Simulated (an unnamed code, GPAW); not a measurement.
## Na/Al(111): converging a work function

How do cutoff, mesh, smearing and the dipole layer change the work function of Na/Al(111)?

Calculated with GPAW 26.7.0 and the unnamed code; unnamed-code plane waves; slab in vacuum with a dipole correction, relaxation, in the first sound run; inputs show where later runs differ.

This is a report of a sequence of runs, with most program output left out.

## (1) The structure

The cell holds 17 atoms: 16 Al and 1 Na. Its edges and angles: a = 5.728 Å, b = 5.728 Å, c = 23.534 Å, α = 90.0°, β = 90.0°, γ = 60.0°. Vacuum lies along c.

## (2) Relaxation

The atoms are relaxed first, since the surface dipole, and with it the work function, follows the positions of the outer layers. The lowest 8 atoms are held at bulk positions and keep their forces.

The input, input.yaml:

```yaml
crystal:
  lattice:
    - [5.7275649276, 0.0, 0.0]
    - [2.8637824638, 4.9602167291, 0.0]
    - [0.0, 0.0, 23.5342168626]
  atoms:
    - { symbol: Al, position: [0.0, 0.0, 0.2974392579] }
    - { symbol: Al, position: [0.1666666666, 0.1666666666, 0.3967953829] }
    - { symbol: Al, position: [0.3333333334, 0.3333333334, 0.4961515078] }
    - { symbol: Al, position: [0.0, 0.0, 0.5955076327] }
    - { symbol: Al, position: [0.0, 0.5, 0.2974392579] }
    - { symbol: Al, position: [0.1666666667, 0.6666666666, 0.3967953829] }
    - { symbol: Al, position: [0.3333333334, 0.8333333334, 0.4961515078] }
    - { symbol: Al, position: [0.0, 0.5, 0.5955076327] }
    - { symbol: Al, position: [0.5, 0.0, 0.2974392579] }
    - { symbol: Al, position: [0.6666666666, 0.1666666666, 0.3967953829] }
    - { symbol: Al, position: [0.8333333334, 0.3333333334, 0.4961515078] }
    - { symbol: Al, position: [0.5, 0.0, 0.5955076327] }
    - { symbol: Al, position: [0.5, 0.5, 0.2974392579] }
    - { symbol: Al, position: [0.6666666666, 0.6666666666, 0.3967953829] }
    - { symbol: Al, position: [0.8333333333, 0.8333333334, 0.4961515078] }
    - { symbol: Al, position: [0.5, 0.5, 0.5955076327] }
    - { symbol: Na, position: [0.3333333333, 0.3333333333, 0.7025607421] }
kpoints:
  mp_grid: { grid: [7, 7, 1] }
hamiltonian:
  xc: pbe
scf:
  occupations: { method: fermi_dirac, width: 0.1 }
efield:
  axis: 3
  dipole_correction: true
  ramp_width: 0.05
relax:
  f_tol: 0.02
  max_steps: 60
  constraints: [{ sites: [0, 1, 4, 5, 8, 9, 12, 13] }]
output:
  write_potential: true
  write_density: true
  volumetric_format: npy
```

On the command line:

```
dft run input.yaml --threads 4 --pin off --max-ram 8192MiB --backend cpu --events-out ev --progress --plain --runs-dir out
```

The job ended after 40 s (4 threads of Arm Neoverse N1, shared host; peak memory 1 GiB; 2.5 min of CPU time).

Relaxation path:

```tsv
step	energy less that of the first step (eV)	largest force component (eV/Å)
1	0.0000	0.2491
2	-0.0207	0.1328
3	-0.0258	0.0237
4	-0.0260	0.0035
```

The run keeps the 6 symmetry operations that it works with, so distortions that break them were not tested.

The atoms that moved most (Å):

```tsv
atom	dx	dy	dz	length
Al4	0.000	0.000	0.092	0.092
Na17	0.000	0.000	0.080	0.080
Al8	-0.014	0.008	-0.021	0.027
Al16	0.014	0.008	-0.021	0.027
Al12	0.000	-0.017	-0.021	0.027
Al11	0.000	-0.009	-0.014	0.017
Al7	-0.008	0.005	-0.014	0.017
Al15	0.008	0.005	-0.014	0.017
```

Final coordinates:

```cif
data_structure
_symmetry_space_group_name_H-M 'P 1'
_symmetry_Int_Tables_number 1
_cell_length_a 5.7276
_cell_length_b 5.7276
_cell_length_c 23.5342
_cell_angle_alpha 90.000
_cell_angle_beta 90.000
_cell_angle_gamma 60.000
_cell_volume 668.61
loop_
_atom_site_label
_atom_site_type_symbol
_atom_site_fract_x
_atom_site_fract_y
_atom_site_fract_z
_atom_site_occupancy
Al1 Al 0.00000 0.00000 0.29744 1
Al2 Al 0.16667 0.16667 0.39680 1
Al3 Al 0.33333 0.33333 0.49569 1
Al4 Al 0.00000 0.00000 0.59943 1
Al5 Al 0.00000 0.50000 0.29744 1
Al6 Al 0.16667 0.66667 0.39680 1
Al7 Al 0.33149 0.83425 0.49556 1
Al8 Al 0.99667 0.50166 0.59463 1
Al9 Al 0.50000 0.00000 0.29744 1
Al10 Al 0.66667 0.16667 0.39680 1
Al11 Al 0.83425 0.33149 0.49556 1
Al12 Al 0.50166 0.99667 0.59463 1
Al13 Al 0.50000 0.50000 0.29744 1
Al14 Al 0.66667 0.66667 0.39680 1
Al15 Al 0.83425 0.83425 0.49556 1
Al16 Al 0.50166 0.50166 0.59463 1
Na17 Na 0.33333 0.33333 0.70594 1
```

Numbers from this step:

```yaml
free_energy: -10083.6787 eV
smearing_term_ts: 0.2856 eV
symmetry_operations: 6
upper_work_function: 2.028 eV
lower_work_function: 4.065 eV
dipole_along_the_normal: 0.3197 e·Å
dipole_field: 0.08651 V/Å
vacuum_level_above: 3.632 eV
vacuum_level_below: 5.668 eV
```

The electrostatic potential energy of an electron (with the applied field's), less the Fermi level, planar mean oscillates, so the rows of the table below give means over windows of 1 Å about each position, cut where the curve ends. Its maxima inside the range that stand out by 2 % of the span (Å: eV): 0.6: 4.06, 8.2: -0.544, 10.4: -0.585, 12.8: -0.399, 15.6: 2.23. Its minima: 7.1: -7.25, 9.4: -7.40, 11.6: -7.39, 14.0: -7.26, 16.6: -1.11.

Electrostatic potential energy of an electron (with the applied field's), less the Fermi level, planar mean against z; means over each step:

```tsv
z (Å)	electrostatic potential energy of an electron (with the applied field's), less the Fermi level, planar mean (eV)
0	3.49
1	4.05
2	4.06
3	4.06
4	4.03
5	3.59
6	-0.755
7	-6.90
8	-2.27
9	-6.16
10	-4.22
11	-4.20
12	-6.18
13	-2.10
14	-6.86
15	-1.10
16	1.23
17	-0.0445
18	1.61
19	1.93
20	2.01
21	2.03
22	2.03
23	2.22
```

The valence density, planar mean by z:

```tsv
z (Å)	valence density, planar mean (e/Å³)
2	7.0e-6
3	8.4e-5
4	0.00102
5	0.0124
6	0.104
7	0.184
8	0.177
9	0.181
10	0.185
11	0.184
12	0.181
13	0.174
14	0.182
15	0.119
16	0.0628
17	0.167
18	0.00396
19	0.00110
20	2.6e-4
21	5.8e-5
22	1.1e-5
```

The relaxation lowered the energy of the cell by 0.0260 eV.

## (3) Plane waves, PBE

With the geometry fixed, the planar mean of the potential gives the vacuum level on each side.

This step: GPAW, PAW setups; slab in vacuum (GPAW 26.7.0).

The input, run.py:

```python
import json
import numpy as np
from ase import Atoms
from gpaw import GPAW, PW

slab = Atoms(
    ['Al', 'Al', 'Al', 'Al', 'Al', 'Al', 'Al', 'Al', 'Al', 'Al', 'Al', 'Al', 'Al', 'Al', 'Al', 'Al', 'Na'],
    positions=[
        [0.00000, 0.00000, 7.00000],
        [1.43189, 0.82670, 9.33827],
        [2.86378, 1.65341, 11.66560],
        [0.00000, 0.00000, 14.10715],
        [1.43189, 2.48011, 7.00000],
        [2.86378, 3.30681, 9.33827],
        [4.28777, 4.13808, 11.66254],
        [1.41759, 2.48837, 13.99405],
        [2.86378, 0.00000, 7.00000],
        [4.29567, 0.82670, 9.33827],
        [5.72756, 1.64428, 11.66254],
        [2.86378, -0.01652, 13.99405],
        [4.29567, 2.48011, 7.00000],
        [5.72756, 3.30681, 9.33827],
        [7.16736, 4.13808, 11.66254],
        [4.30998, 2.48837, 13.99405],
        [2.86378, 1.65341, 16.61385]],
    cell=[[5.72756, 0.0, 0.0], [2.86378, 4.96022, 0.0], [0.0, 0.0, 23.53422]],
    pbc=[True, True, False])

slab.calc = GPAW(mode=PW(400), xc='PBE', kpts={'size': (7, 7, 1), 'gamma': True},
                 occupations={'name': 'fermi-dirac', 'width': 0.1}, nbands='200%',
                 convergence={'density': 1e-05}, maxiter=200,
                 poissonsolver={'dipolelayer': 'xy'},
                 symmetry={'tolerance': 1e-3}, txt='slab.txt')
result = {}
energy = slab.get_potential_energy()
fermi = slab.calc.get_fermi_level()
v = slab.calc.get_electrostatic_potential().mean((0, 1)) - fermi
n = slab.calc.get_pseudo_density().mean((0, 1))
L = slab.cell[2, 2]
z = np.arange(len(v)) * L / len(v)
low, high = slab.positions[:, 2].min(), slab.positions[:, 2].max()
below, above = np.interp([low - 4.8, high + 4.8], z, v)
slopes = [np.interp(x, z, np.gradient(v, z)) for x in (low - 4.8, high + 4.8)]
eps = np.array([[slab.calc.get_eigenvalues(k, s) for k in range(len(slab.calc.get_ibz_k_points()))]
                for s in range(slab.calc.get_number_of_spins())]) - fermi
top, bottom = eps[eps < 0].max(), eps[eps > 0].min()
dipole = slab.get_dipole_moment()[2]
print(f'energy {energy:.4f} eV, Fermi level {fermi:.4f} eV, dipole {dipole:.5f} e A')
print(f'potential 4.8 A off the faces, from the Fermi level: lower {below:.4f} eV, upper {above:.4f} eV')
print(f'slope of the potential there: lower {slopes[0]:.5f}, upper {slopes[1]:.5f} eV/A')
print(f'nearest levels on the mesh: {top:.4f} and {bottom:.4f} eV')
print('magnetic moment', round(slab.get_magnetic_moment(), 3))
result.update(energy=energy, fermi=fermi, dipole=dipole, below=below, above=above, slopes=slopes, edges=[top, bottom],
              z=z.tolist(), v=v.tolist(), n=n.tolist(), positions=slab.positions.tolist(),
              forces=slab.get_forces(apply_constraint=False).tolist(), moments=slab.get_magnetic_moments().tolist())
json.dump(result, open('result.json', 'w'))
```

On the command line:

```
OMP_NUM_THREADS=1 OPENBLAS_NUM_THREADS=1 python run.py
```

This step gave:

* dipole along the normal: 0.3200 e·Å
* levels nearest the Fermi level on the mesh: -0.02671, 0.007819 eV from the Fermi level
* upper work function: 2.027 eV
* lower work function: 4.067 eV

The electrostatic potential energy of an electron (without an applied field's), less the Fermi level, planar mean oscillates, so the rows of the table below give means over windows of 1 Å about each position, cut where the curve ends. Its maxima inside the range that stand out by 2 % of the span (Å: eV): 1.6: 4.07, 8.2: -0.490, 10.5: -0.539, 12.8: -0.385, 15.7: 2.25. Its minima: 7.0: -15.8, 9.4: -16.0, 11.7: -16.0, 14.0: -15.6, 16.7: 0.00770.

Table of electrostatic potential energy of an electron (without an applied field's), less the Fermi level, planar mean by z; means over each step:

z (Å), electrostatic potential energy of an electron (without an applied field's), less the Fermi level, planar mean (eV) and a bar from the least value:
```
        0        3.7 #############################
        1        4.1 ##############################
        2        4.1 ##############################
        3        4.1 ##############################
        4        4.0 ##############################
        5        3.6 #############################
        6       -0.8 #####################
        7      -12.6 
        8       -2.3 ##################
        9      -10.4 ####
       10       -5.8 ############
       11       -5.8 ############
       12      -10.4 ####
       13       -2.2 ###################
       14      -12.5 
       15       -1.2 ####################
       16        1.5 #########################
       17        0.5 ########################
       18        1.6 ##########################
       19        1.9 ##########################
       20        2.0 ##########################
       21        2.0 ##########################
       22        2.0 ##########################
       23        2.1 ###########################
```

The pseudo valence density, planar mean oscillates, so the rows of the table below give means over windows of 1.16 Å about each position, cut where the curve ends. Its maxima inside the range that stand out by 2 % of the span (Å: e/Å³): 6.5: 0.188, 7.6: 0.197, 8.8: 0.201, 9.9: 0.201, 11.1: 0.200, 12.2: 0.200, 13.4: 0.196, 14.5: 0.189, 16.6: 0.306. Its minima: 6.9: 0.148, 8.2: 0.176, 9.2: 0.146, 10.5: 0.180, 11.8: 0.148, 12.8: 0.173, 14.1: 0.146, 15.8: 0.0455.

Pseudo valence density, planar mean against z; means over each step:

z (Å), pseudo valence density, planar mean (e/Å³) and a bar:
```
     1.74      0.000 
     2.90      0.000 
     4.06      0.002 
     5.22      0.028 #####
     6.38      0.147 ########################
     7.54      0.179 #############################
     8.70      0.183 ##############################
     9.86      0.180 #############################
    11.02      0.183 ##############################
    12.18      0.178 #############################
    13.34      0.180 ##############################
    14.50      0.159 ##########################
    15.66      0.074 ############
    16.82      0.168 ############################
    17.98      0.006 #
    19.14      0.001 
    20.30      0.000 
    21.46      0.000 
    22.62      0.000
```

Force by atom:

```tsv
atom	x (eV/Å)	y (eV/Å)	z (eV/Å)	size
Al1	0.0000	0.0000	-0.0480	0.0480
Al2	0.0077	0.0044	0.0431	0.0440
Al3	0.0000	0.0000	0.0040	0.0040
Al4	0.0000	0.0000	0.0055	0.0055
Al5	-0.0038	0.0022	-0.0553	0.0555
Al6	0.0000	-0.0089	0.0431	0.0440
Al7	-0.0001	0.0001	-0.0001	0.0002
Al8	0.0003	-0.0002	0.0057	0.0057
Al9	0.0000	-0.0044	-0.0553	0.0555
Al10	-0.0077	0.0044	0.0431	0.0440
Al11	0.0000	-0.0001	-0.0001	0.0002
Al12	0.0000	0.0004	0.0057	0.0057
Al13	0.0038	0.0022	-0.0553	0.0555
Al14	0.0000	0.0000	0.0620	0.0620
Al15	0.0001	0.0001	-0.0001	0.0002
Al16	-0.0003	-0.0002	0.0057	0.0057
Na17	0.0000	0.0000	-0.0027	0.0027
```

The potential is flat to 0.003 eV/Å where it is read, so the vacuum is wide enough. The geometry is the other program's minimum; here the largest force on a free atom is 0.0057 eV/Å.

## (4) Cutoff 200

The cutoff limits how sharply the smooth valence waves can vary, which tells mostly near the atoms.

Edit run.py of step 3 so:

```diff
@@ -28,3 +28,3 @@
 
-slab.calc = GPAW(mode=PW(400), xc='PBE', kpts={'size': (7, 7, 1), 'gamma': True},
+slab.calc = GPAW(mode=PW(200), xc='PBE', kpts={'size': (7, 7, 1), 'gamma': True},
                  occupations={'name': 'fermi-dirac', 'width': 0.1}, nbands='200%',
```

The run finished. A setting was moved off its sound value on purpose, so it serves as a test and not as the result.

The fault put into the input: a cutoff under that of the base run: the energy of the cell lies 0.19 eV from the base value (ecut = 200).

The two runs compared:

```tsv
quantity	this run	sound run	difference
dipole along the normal (e·Å)	0.31906	0.32005	-9.9e-4
upper work function (eV)	2.0322	2.0268	0.00544
lower work function (eV)	4.0655	4.0669	-0.00141
```

## (5) Cutoff 300

Edit run.py of step 4 so:

```diff
@@ -28,3 +28,3 @@
 
-slab.calc = GPAW(mode=PW(200), xc='PBE', kpts={'size': (7, 7, 1), 'gamma': True},
+slab.calc = GPAW(mode=PW(300), xc='PBE', kpts={'size': (7, 7, 1), 'gamma': True},
                  occupations={'name': 'fermi-dirac', 'width': 0.1}, nbands='200%',
```

The run finished. A setting was moved off its sound value on purpose, so it serves as a test and not as the result.

The fault put into the input: a cutoff under that of the base run: the energy of the cell lies 0.031 eV from the base value (ecut = 300).

The two runs compared:

```tsv
quantity	this run	sound run	difference
dipole along the normal (e·Å)	0.31977	0.32005	-2.8e-4
upper work function (eV)	2.0281	2.0268	0.00131
lower work function (eV)	4.0664	4.0669	-4.5e-4
```

## (6) Cutoff 700: ecut = 700

Edit run.py of step 5 so:

```diff
@@ -28,3 +28,3 @@
 
-slab.calc = GPAW(mode=PW(300), xc='PBE', kpts={'size': (7, 7, 1), 'gamma': True},
+slab.calc = GPAW(mode=PW(700), xc='PBE', kpts={'size': (7, 7, 1), 'gamma': True},
                  occupations={'name': 'fermi-dirac', 'width': 0.1}, nbands='200%',
```

This step gave:

```
dipole along the normal                    : 0.3202 e·Å
levels nearest the Fermi level on the mesh : -0.02674, 0.007822 eV from the Fermi level
upper work function                        : 2.026 eV
```

The electrostatic potential energy of an electron (without an applied field's), less the Fermi level, planar mean oscillates, so the rows of the table below give means over windows of 1 Å about each position, cut where the curve ends. Its maxima inside the range that stand out by 2 % of the span (Å: eV): 0.7: 4.07, 8.2: -0.481, 10.5: -0.566, 12.8: -0.378, 15.6: 2.24. Its minima: 7.0: -15.8, 9.3: -16.0, 11.7: -15.9, 14.1: -15.7, 16.7: 0.00744.

The electrostatic potential energy of an electron (without an applied field's), less the Fermi level, planar mean by z; means over each step:

```tsv
z (Å)	electrostatic potential energy of an electron (without an applied field's), less the Fermi level, planar mean (eV)
0	3.68
1	4.07
2	4.07
3	4.06
4	4.03
5	3.60
6	-0.845
7	-12.6
8	-2.32
9	-10.4
10	-5.83
11	-5.81
12	-10.4
13	-2.12
14	-12.5
15	-1.24
16	1.54
17	0.504
18	1.61
19	1.93
20	2.01
21	2.02
22	2.03
23	2.15
```

The pseudo valence density, planar mean oscillates, so the rows of the table below give means over windows of 1 Å about each position, cut where the curve ends. Its maxima inside the range that stand out by 2 % of the span (Å: e/Å³): 6.5: 0.189, 7.5: 0.198, 8.8: 0.201, 9.8: 0.199, 11.1: 0.200, 12.3: 0.198, 13.6: 0.196, 14.5: 0.186, 16.7: 0.300. Its minima: 7.0: 0.145, 8.2: 0.176, 9.3: 0.140, 10.5: 0.180, 11.6: 0.143, 12.9: 0.173, 14.1: 0.145, 15.9: 0.0457.

Pseudo valence density, planar mean against z; means over each step:

```tsv
z (Å)	pseudo valence density, planar mean (e/Å³)
2	9.0e-6
3	1.1e-4
4	0.00134
5	0.0159
6	0.109
7	0.172
8	0.184
9	0.176
10	0.187
11	0.186
12	0.175
13	0.181
14	0.171
15	0.123
16	0.103
17	0.145
18	0.00483
19	0.00118
20	2.9e-4
21	6.4e-5
22	1.3e-5
```

Force by atom:

```tsv
atom	x (eV/Å)	y (eV/Å)	z (eV/Å)	size
Al1	0.0000	0.0000	-0.0478	0.0478
Al2	0.0077	0.0045	0.0431	0.0440
Al3	0.0000	0.0000	0.0040	0.0040
Al4	0.0000	0.0000	0.0053	0.0053
Al5	-0.0038	0.0022	-0.0551	0.0553
Al6	0.0000	-0.0089	0.0431	0.0440
Al7	-0.0001	0.0001	0.0000	0.0001
Al8	0.0003	-0.0002	0.0055	0.0055
Al9	0.0000	-0.0044	-0.0551	0.0553
Al10	-0.0077	0.0045	0.0431	0.0440
Al11	0.0000	-0.0001	0.0000	0.0001
Al12	0.0000	0.0004	0.0055	0.0055
Al13	0.0038	0.0022	-0.0551	0.0553
Al14	0.0000	0.0000	0.0620	0.0620
Al15	0.0001	0.0001	0.0000	0.0001
Al16	-0.0003	-0.0002	0.0055	0.0055
Na17	0.0000	0.0000	-0.0026	0.0026
```

The upper face's work function is 2.026 eV, against 2.027 eV in the first plane-wave PBE run at this geometry.

## (7) K mesh 2×2

The mesh in the plane samples the bands: a metal's Fermi level needs it dense, and band edges must lie on it.

Edit run.py of step 6 so:

```diff
@@ -28,3 +28,3 @@
 
-slab.calc = GPAW(mode=PW(700), xc='PBE', kpts={'size': (7, 7, 1), 'gamma': True},
+slab.calc = GPAW(mode=PW(400), xc='PBE', kpts={'size': (2, 2, 1), 'gamma': True},
                  occupations={'name': 'fermi-dirac', 'width': 0.1}, nbands='200%',
```

The run finished with changed settings (kpts = [2, 2]); it serves as a test.

Side by side:

```tsv
quantity	this run	sound run	difference
dipole along the normal (e·Å)	0.24087	0.32005	-0.0792
upper work function (eV)	2.1780	2.0268	0.151
lower work function (eV)	3.7176	4.0669	-0.349
```

The two runs differ clearly in the dipole along the normal: 0.241 e·Å against 0.320 e·Å.

## (8) K mesh 4×4

Edit run.py of step 7 so:

```diff
@@ -28,3 +28,3 @@
 
-slab.calc = GPAW(mode=PW(400), xc='PBE', kpts={'size': (2, 2, 1), 'gamma': True},
+slab.calc = GPAW(mode=PW(400), xc='PBE', kpts={'size': (4, 4, 1), 'gamma': True},
                  occupations={'name': 'fermi-dirac', 'width': 0.1}, nbands='200%',
```

The run finished with changed settings (kpts = [4, 4]); it serves as a test.

Side by side:

```tsv
quantity	this run	sound run	difference
dipole along the normal (e·Å)	0.32469	0.32005	0.00464
upper work function (eV)	1.9837	2.0268	-0.0431
lower work function (eV)	4.0537	4.0669	-0.0131
```

The two runs differ clearly in the upper work function: 1.98 eV against 2.03 eV.

## (9) K mesh 10×10: kpts = [10, 10]

Edit run.py of step 8 so:

```diff
@@ -28,3 +28,3 @@
 
-slab.calc = GPAW(mode=PW(400), xc='PBE', kpts={'size': (4, 4, 1), 'gamma': True},
+slab.calc = GPAW(mode=PW(400), xc='PBE', kpts={'size': (10, 10, 1), 'gamma': True},
                  occupations={'name': 'fermi-dirac', 'width': 0.1}, nbands='200%',
```

Numbers from this step:

```yaml
dipole_along_the_normal: 0.3186 e·Å
levels_nearest_the_fermi_level_on_the_mesh: -0.007209, 0.01810 eV from the Fermi level
upper_work_function: 2.014 eV
lower_work_function: 4.046 eV
```

The upper face's work function is 2.014 eV, against 2.027 eV in the first plane-wave PBE run at this geometry.

## (10) Scheme Fermi-Dirac, smearing 0.3

Smearing changes the occupations near the Fermi level, and with them the level itself. Smearing helps the SCF of a metal converge, but it blurs occupations at band edges near the Fermi level.

Edit run.py of step 9 so:

```diff
@@ -28,4 +28,4 @@
 
-slab.calc = GPAW(mode=PW(400), xc='PBE', kpts={'size': (10, 10, 1), 'gamma': True},
-                 occupations={'name': 'fermi-dirac', 'width': 0.1}, nbands='200%',
+slab.calc = GPAW(mode=PW(400), xc='PBE', kpts={'size': (7, 7, 1), 'gamma': True},
+                 occupations={'name': 'fermi-dirac', 'width': 0.3}, nbands='200%',
                  convergence={'density': 1e-05}, maxiter=200,
```

Numbers from this step:

| Item | Value |
| --- | --- |
| dipole along the normal | 0.2712 e·Å |
| levels nearest the Fermi level on the mesh | -0.02524, 0.01725 eV from the Fermi level |
| upper work function | 2.371 eV |
| lower work function | 4.102 eV |

The upper face's work function is 2.371 eV, against 2.027 eV in the first plane-wave PBE run at this geometry.

(Part 1 of 2 ends here.)

[Logs are printed without paths, hosts, clocks, repeated set-up lines and the standing remarks that a program may print on its own settings, such as how far it seeks lower states.]

[Hosts, paths, dates, database ids (printed as entryN), source tags and the programs' standing remarks are cut or masked in the printed files.]
